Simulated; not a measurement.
# Spin valve Ir(100) / 2 Fe(100) / 7 Ir(100) / 2 Fe(100) / Ir(100) and its spacer series, part 2 of 2

Aim: conductance with parallel and antiparallel films against the spacer's thickness, first Ir(100) / 2 Fe(100) / 7 Ir(100) / 2 Fe(100) / Ir(100).

unnamed code; plane-wave DFT, PBE, PAW files, collinear spin; ballistic transport by layer matching (Landauer), zero bias; PAW set soft_1.

So far, junction conductance per cell (G₀): step 2 (parallel, 7-layer spacer) 0.634; step 3 (antiparallel, 7-layer spacer, alignment antiparallel) 0.448; step 6 (parallel, 8-layer spacer, spacer layers 8) 0.660; step 7 (antiparallel, 8-layer spacer, spacer layers 8, alignment antiparallel) 0.446. Also lead conductance per cell (G₀): step 2 2.03; step 3 2.02; step 6 2.03; step 7 2.03.

In doubt: warnings of the run leave room for a lower electronic state (step 6), so energies may not be the lowest and differences between runs may mislead.

## Step 10: Parallel, 9-layer spacer, spacer layers 9

The spacer grows to 9 layers, parallel moments first.

This step: plane-wave DFT, PBE, PAW files, collinear spin; ballistic transport by layer matching (Landauer), zero bias; PAW set soft_1.

System of this step: Ir(100) / 2 Fe(100) / 9 Ir(100) / 2 Fe(100) / Ir(100). The cell holds 22 atoms: 18 Ir and 4 Fe. Cell: a = 2.715 Å, b = 2.715 Å, c = 40.946 Å, α = 90.0°, β = 90.0°, γ = 90.0°. It derives from Ir and Fe. Regions: lead, 9 atoms (9 Ir); films, 13 atoms (4 Fe and 9 Ir). The structure is stacked along c, and the current runs across the ab planes.

Input file input.yaml:

```yaml
crystal:
  lattice:
    - [2.7148657757, 0.0, 0.0]
    - [0.0, 2.7148657757, 0.0]
    - [0.0, 0.0, 40.9458986058]
  atoms:
    - { symbol: Ir, position: [0.0, 0.0, 0.0234419083] }
    - { symbol: Ir, position: [0.5, 0.5, 0.0703257249] }
    - { symbol: Ir, position: [0.0, 0.0, 0.1172095415] }
    - { symbol: Ir, position: [0.5, 0.5, 0.164093358] }
    - { symbol: Fe, position: [0.0, 0.0, 0.207046679], spin: 3.0 }
    - { symbol: Fe, position: [0.5, 0.5, 0.2460695044], spin: 3.0 }
    - { symbol: Ir, position: [0.0, 0.0, 0.2890228254] }
    - { symbol: Ir, position: [0.5, 0.5, 0.335906642] }
    - { symbol: Ir, position: [0.0, 0.0, 0.3827904585] }
    - { symbol: Ir, position: [0.5, 0.5, 0.4296742751] }
    - { symbol: Ir, position: [0.0, 0.0, 0.4765580917] }
    - { symbol: Ir, position: [0.5, 0.5, 0.5234419083] }
    - { symbol: Ir, position: [0.0, 0.0, 0.5703257249] }
    - { symbol: Ir, position: [0.5, 0.5, 0.6172095415] }
    - { symbol: Ir, position: [0.0, 0.0, 0.664093358] }
    - { symbol: Fe, position: [0.5, 0.5, 0.707046679], spin: 3.0 }
    - { symbol: Fe, position: [0.0, 0.0, 0.7460695044], spin: 3.0 }
    - { symbol: Ir, position: [0.5, 0.5, 0.7890228254] }
    - { symbol: Ir, position: [0.0, 0.0, 0.835906642] }
    - { symbol: Ir, position: [0.5, 0.5, 0.8827904585] }
    - { symbol: Ir, position: [0.0, 0.0, 0.9296742751] }
    - { symbol: Ir, position: [0.5, 0.5, 0.9765580917] }
magnetization:
  spin_polarized: true
kpoints:
  mp_grid: { grid: [15, 15, 1] }
hamiltonian:
  xc: pbe
  pseudopotentials: { kind: paw, paw: { folder: soft_1 } }
scf:
  occupations: { method: fermi_dirac, width: 0.05 }
output:
  transmission:
    leads: [[0, 1]]
    kmesh: [24, 24]
    e_range: [-0.27, 0.27]
    de: 0.036
  write_potential: true
  write_density: true
  volumetric_format: npy
```

Started as:

```
dft run input.yaml --threads 8 --pin off --max-ram 15360MiB --backend cpu --events-out ev --progress --plain --runs-dir out
```

The job ended after 5 min (8 threads of Intel Xeon at 2.70GHz, shared host; peak memory 4.9 GiB; 30 min of CPU time).

This step gave:

```
free energy                                                                : -232784.8417 eV
energy at zero smearing                                                    : -232784.7551 eV
Fermi energy                                                               : 24.52 eV
magnetization                                                              : 9.830 μB
absolute magnetization                                                     : 11.25 μB
step of the lead's potential                                               : 8 meV
estimated errors of the lead's conductance                                 : 0, 7.6, 0.2 % (band edges, k-mesh, distance from neutral)
conductance of the junction                                                : 6.61e14 S/m²
junction conductance per cell                                              : 0.6289 G₀
estimated errors of the junction's conductance                             : 0.3, 0, 8.3, 9.8, 0.4 % (energy step, band edges, k-mesh, leads' steps, distance from neutral)
area resistance that the stack adds (contact term taken off, spin by spin) : 1.023 fΩ m²
```

Per spin. The transmission, zone mean by energy, zero at the Fermi level:

```csv
energy (eV),T up,T down
-0.270,0.804,0.418
-0.234,0.753,0.433
-0.198,0.748,0.401
-0.162,0.771,0.396
-0.126,0.781,0.428
-0.090,0.780,0.448
-0.054,0.777,0.471
-0.018,0.726,0.481
0.018,0.730,0.551
0.054,0.718,0.581
0.090,0.695,0.516
0.126,0.728,0.559
0.162,0.764,0.613
0.198,0.762,0.594
0.234,0.817,0.583
0.270,0.809,0.600
```

The conductance of the junction is 6.6e14 S/m², 41 % over the 4.7e14 S/m² of the last finished run.

## Step 11: Antiparallel, 9-layer spacer, spacer layers 9, alignment antiparallel

Edit input.yaml of step 10 so:

```diff
@@ -21,4 +21,4 @@
     - { symbol: Ir, position: [0.0, 0.0, 0.664093358] }
-    - { symbol: Fe, position: [0.5, 0.5, 0.707046679], spin: 3.0 }
-    - { symbol: Fe, position: [0.0, 0.0, 0.7460695044], spin: 3.0 }
+    - { symbol: Fe, position: [0.5, 0.5, 0.707046679], spin: -3.0 }
+    - { symbol: Fe, position: [0.0, 0.0, 0.7460695044], spin: -3.0 }
     - { symbol: Ir, position: [0.5, 0.5, 0.7890228254] }
```

It took 4.2 min on 8 threads; peak memory 4.7 GiB; 24 min of CPU time.

This step gave:

```yaml
free_energy: -232784.8363 eV
energy_at_zero_smearing: -232784.7508 eV
absolute_magnetization: 11.12 μB
step_of_the_lead_s_potential: 3.7 meV
estimated_errors_of_the_lead_s_conductance: 0, 7.6, 0.1 % (band edges, k-mesh, distance from neutral)
lead_conductance_per_cell: 2.025 G₀
conductance_of_the_junction: 4.94e14 S/m²
junction_conductance_per_cell: 0.4701 G₀
estimated_errors_of_the_junction_s_conductance: 0.1, 0.1, 11.5, 6.3, 0.1 % (energy step, band edges, k-mesh, leads' steps, distance from neutral)
area_resistance_that_the_stack_adds_contact_term_taken_off_spin_by_spin: 1.554 fΩ m²
```

Per spin. Table of transmission, zone mean, T up = T down by energy, zero at the Fermi level:

```csv
energy (eV),"transmission, zone mean, T up = T down"
-0.270,0.431
-0.234,0.432
-0.198,0.440
-0.162,0.430
-0.126,0.426
-0.090,0.448
-0.054,0.465
-0.018,0.463
0.018,0.481
0.054,0.464
0.090,0.432
0.126,0.459
0.162,0.468
0.198,0.481
0.234,0.515
0.270,0.485
```

The conductance of the junction is 4.9e14 S/m², 25 % under the 6.6e14 S/m² of the last finished run.

## Step 12: Cost and result by level

Times are for 8 threads of Intel Xeon at 2.70GHz, shared host. Results by setting:

```csv
no.,spacer layers,alignment,conductance of the junction (S/m²),magnetization (μB),time,memory (GiB)
1,7,parallel,6.67e14,9.861,4.6 min,4.1
2,7,antiparallel,4.70e14,-4.95e-7,5.7 min,4.3
3,8,parallel,6.94e14,9.970,4.4 min,4.1
4,8,antiparallel,4.69e14,0,3.8 min,3.9
5,9,parallel,6.61e14,9.830,5 min,4.9
6,9,antiparallel,4.94e14,0,4.2 min,4.7
```

## Step 13: Magnetoresistance, 9-layer spacer

This step: plane-wave DFT, PBE, PAW files, collinear spin; ballistic transport by layer matching (Landauer), zero bias; (parallel - antiparallel) / antiparallel conductance; PAW set soft_1.

This step gave:

* parallel: 6.61e14
* antiparallel: 4.94e14
* magnetoresistance: 33.77 %

Parallel films pass 0.661 and antiparallel ones 0.494×10¹⁵ S/m², a magnetoresistance of 34 %: one spin passes both films easily only when they are parallel.

## Step 14: Coupling energy, 9-layer spacer

This step: plane-wave DFT, PBE, PAW files, collinear spin; ballistic transport by layer matching (Landauer), zero bias; (E parallel - E antiparallel) / 2A, printed in mJ/m^2; PAW set soft_1.

This step gave:

```yaml
e_parallel_less_e_antiparallel: -0.004369 eV
coupling_of_the_two_films: -4.748 mJ/m²
```

The parallel state lies lower, by 4.4 meV per cell.

## Step 15: Magnetoresistance against the spacer

This step: plane-wave DFT, PBE, PAW files, collinear spin; ballistic transport by layer matching (Landauer), zero bias; against the spacer's thickness; PAW set soft_1.

Table of magnetoresistance by spacer:

```csv
spacer (layers),magnetoresistance (%)
7.000,41.7
8.000,47.9
9.000,33.8
```

## Step 16: Coupling against the spacer

Coupling of the two films against spacer:

```csv
spacer (layers),coupling of the two films (mJ/m²)
7.000,4.36
8.000,14.0
9.000,-4.75
```

## Step 17: Summary of results

```
magnetoresistance, 7 spacer layers              : 41.7 %
magnetoresistance, 8 spacer layers              : 47.9 %
magnetoresistance, 9 spacer layers              : 33.8 %
E parallel less E antiparallel, 7 spacer layers : 4.01 meV
E parallel less E antiparallel, 8 spacer layers : 12.9 meV
E parallel less E antiparallel, 9 spacer layers : -4.37 meV
```

In words: The ballistic magnetoresistance lies between 34 and 48 % over these spacers. The energy difference changes sign 1 time along the series. Oscillations are known from such multilayers, but so few spacers, one k-point along the stack and the coupling across the lead don't show one. The cell repeats, so the films also couple across the lead, and with one k-point along the stack and this mesh differences under about 1 meV aren't converged. Interfaces are ideal and not relaxed. Spin-orbit coupling is left out, which matters for Ir. One magnetic start was tried for each arrangement, and the two spins conduct in parallel without mixing. The program's error estimates for the conductances, leads' steps apart, run from 7.8 to 12 %. Fe(100) is compressed by 5.3 % in plane to fit Ir(100), at its own atomic volume.

[Logs are printed without paths, hosts, clocks, repeated set-up lines and the standing remarks that a program may print on its own settings, such as how far it seeks lower states.]

[Hosts, paths, dates, database ids (printed as entryN), source tags and the programs' standing remarks are cut or masked in the printed files.]
